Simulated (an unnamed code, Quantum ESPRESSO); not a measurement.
## Equation of state of zinc blende AlP

How stiff is zinc blende AlP under hydrostatic load? Each row relaxes cell and atoms at a set pressure. The phase is followed to these pressures whether or not it stays the stable one.

Calculated with the unnamed code, PBEsol, PAW files of the set soft_1, cutoff 600 eV, Fermi–Dirac smearing 0.02 eV, k-mesh 9×9×9, no spin polarisation, no spin-orbit coupling.

Reference cell, relaxed at zero pressure with PBEsol (F-43m): a = 3.8680 Å, b = 3.8680 Å, c = 3.8680 Å, α = 60.00°, β = 60.00°, γ = 60.00°.

```
atom       x       y       z
   P  0.7500  0.7500  0.7500
  Al  0.0000  0.0000  0.0000
```

```
V (Å³/atom)    V/V0  P (GPa)  E − E0 (meV/atom)
    21.5342  1.0525   −3.996               14.0
    19.4293  0.9496    5.000               15.4
    17.9303  0.8763   15.006              106.1
    17.3527  0.8481   19.990              168.9
    16.4009  0.8016   29.995              316.2
```

V0 = 20.4607 Å³ an atom, where the residual pressure P0 is +0.001 GPa. **Question.** Fit the Birch–Murnaghan law and give the pressure and the energy at V = 18.6104 Å³ an atom, a row left out above.

With the Eulerian strain f = ½[(V0/V)^(2/3) − 1] and F = (P − P0)/[3f(1 + 2f)^(5/2)], the third-order law is the line F = B0 + (3/2) B0 (B′ − 4) f.

```csv
f,F (GPa)
0.07944,87.06
0.05805,87.22
0.04600,87.26
0.01754,87.15
−0.01676,86.58
```

A straight line through the 5 rows: the means are 0.03685 for f and 87.054 for F, Σ(Δx)² = 0.005594 and ΣΔxΔy = 0.02922, so the slope is 0.02922/0.005594 = 5.2229 and the intercept 87.054 − (5.2229)(0.03685) = 86.862.

Hence B0 = 86.9 GPa and B′ = 4 + (5.2)/(1.5 × 86.9) = 4.04. For the withheld volume f = 0.03261, F = 87.03 GPa and P = 9.97 GPa. The run itself gives 10.00 GPa, so the estimate misses by 0.03 GPa; the fitted rows themselves lie up to 0.08 GPa off the law.

Integrating the same law gives E − E0 = (9/2) B0 V0 f²[1 + (B′ − 4) f] + P0(V0 − V), with 1 GPa Å³ = 6.2415 meV: 53.2 meV an atom. The run itself gives 53.3 meV, so the estimate misses by 0.1 meV, a rounding's worth.

The same fit over all rows at other levels or in other programs gives B0 = 87 GPa with PBEsol (Quantum ESPRESSO, GBRV).

Wall times in the study that this comes from, which may hold more runs than are used here (PBEsol, AlP, 2 atoms, k-mesh 9×9×9), on shared hosts:

| program | run | cutoff | hardware | runs | wall time |
| --- | --- | --- | --- | --- | --- |
| unnamed code | cell relaxation | 600 eV | 4 threads of Arm Neoverse V1 | 1 | 2.9 s |
| unnamed code | cell relaxation and bands | 600 eV | 4 threads of Arm Neoverse V1 | 7 | 3.7 to 5.3 s each |

[Logs are printed without paths, hosts, clocks, repeated set-up lines and the standing remarks that a program may print on its own settings, such as how far it seeks lower states.]

[This study's Quantum ESPRESSO runs used version 7.5.]
